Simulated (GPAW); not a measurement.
Computed results, one entry a study.

```
! title: 1T-TaSTe monolayer in an electric field
! method: GPAW, PAW setups; slab in vacuum (and 2 further levels or steps)
! program: GPAW 26.7.0
! settings of one run: mode pw, cutoff 400 eV, PBE, k mesh (9, 9), fermi-dirac smearing, smearing width 0.05 eV, nbands 160, dipole on, probe 6.8 Å, vac 9 Å
! cost: 9 runs, 13 min in all on 1 thread of AMD EPYC 7B13 (Zen 3), shared host (the runs of this entry)
! notes: The relaxation of atoms and cell ran in a fully periodic cell without the dipole layer, so the atoms of this polar layer felt a small spurious field. The cell holds an odd number of electrons, so without spin polarisation it must come out metallic and without a moment, whatever its true state. The layer’s cell and atoms come from the relaxation; spin-orbit coupling and temperature are left out.
! work function, upper and lower face: 5.031 and 4.201 eV
! dipole along the normal: -0.0499 e Å
! induced dipole per field: 0.335 e Å per V/Å
! out-of-plane polarisability per area, α/(ε0 A): 5.61 Å
CELL_PARAMETERS angstrom
3.53171 0.00000 0.00000
-1.76585 3.05856 0.00000
0.00000 0.00000 21.35030
ATOMIC_POSITIONS crystal
Te 0.66667 0.33333 0.42154
Ta 0.00000 0.00000 0.51245
S 0.33333 0.66666 0.57846
```

[Logs are printed without paths, hosts, clocks, repeated set-up lines and the standing remarks that a program may print on its own settings, such as how far it seeks lower states.]

[Hosts, paths, dates, database ids (printed as entryN), source tags and the programs' standing remarks are cut or masked in the printed files.]
